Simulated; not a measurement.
Computed results, one entry a study.

## Simulated STM of H-type CrSeTe, 2 layers, 3R stacking

The cell holds 6 atoms: 2 Te, 2 Cr and 2 Se. Cell: a = 3.340 Å, b = 3.340 Å, c = 26.890 Å, α = 90.0°, β = 90.0°, γ = 120.0°. Vacuum lies along c.

```xyz
6
Lattice="3.3400 0.0000 0.0000 -1.6700 2.8925 0.0000 0.0000 0.0000 26.8896" Properties=species:S:1:pos:R:3
Te    0.0000    1.9284    8.5000
Cr    0.0000    0.0000   10.2501
Se    0.0000    1.9284   11.7352
Te    1.6700    0.9642   15.1516
Cr    0.0000    1.9284   16.9034
Se    1.6700    0.9642   18.3896
```

* method: plane-wave DFT, r2SCAN-D4, built-in PAW; Tersoff-Hamann images (and 1 further level or step)
* program: unnamed code
* settings of one run: cutoff 500 eV, 24×24×1 k-mesh, Fermi-Dirac occupations, smearing width 0.05 eV, surface H-type CrSeTe, 2 layers, 3R stacking, biases (-1, -1.5, -2.5, 1, 1.5, 2.5) V, heights (2.5, 4) Å
* cost: 4 runs, 15 min in all on 4 threads of Arm Neoverse N1, shared host (the runs of this entry)
* notes: This run has no spin polarisation, although Cr can carry a moment. The program’s warnings: published levels not confirmed and xc potential rough in thin density. The main runs have no spin polarisation; a magnetic state could lie lower and would change these results. Spin-orbit coupling is left out, which matters for the bands of elements this heavy.
* filled states, sample bias -1 V, setpoint the mean density at 2.5 Å: corrugation 0.62 Å, highest over Se
* filled states, sample bias -1 V, setpoint the mean density at 4 Å: corrugation 0.13 Å, highest over Se
* filled states, sample bias -1.5 V, setpoint the mean density at 2.5 Å: corrugation 0.69 Å, highest over Se
* filled states, sample bias -1.5 V, setpoint the mean density at 4 Å: corrugation 0.15 Å, highest over Se
* filled states, sample bias -2.5 V, setpoint the mean density at 2.5 Å: corrugation 0.70 Å, highest over Se
* filled states, sample bias -2.5 V, setpoint the mean density at 4 Å: corrugation 0.18 Å, highest over Se
* empty states, sample bias +1 V, setpoint the mean density at 2.5 Å: corrugation 0.28 Å, highest over Se
* empty states, sample bias +1 V, setpoint the mean density at 4 Å: corrugation 0.082 Å, highest over Se
* empty states, sample bias +1.5 V, setpoint the mean density at 2.5 Å: corrugation 0.25 Å, highest over Se
* empty states, sample bias +1.5 V, setpoint the mean density at 4 Å: corrugation 0.060 Å, highest over Se
* empty states, sample bias +2.5 V, setpoint the mean density at 2.5 Å: corrugation 0.17 Å, highest over Se
* empty states, sample bias +2.5 V, setpoint the mean density at 4 Å: corrugation 0.031 Å, highest over Se

The bright spots lie over Se in the filled states and over Se in the empty states, with corrugations from 0.031 to 0.70 Å. Between 3 and 5 Å the density falls as exp(−2κz) with κ from 1.12 to 1.37 Å⁻¹, so the current drops by a factor of 9.4 to 15 per ångström.

[Logs are printed without paths, hosts, clocks, repeated set-up lines and the standing remarks that a program may print on its own settings, such as how far it seeks lower states.]

[Hosts, paths, dates, database ids (printed as entryN), source tags and the programs' standing remarks are cut or masked in the printed files.]
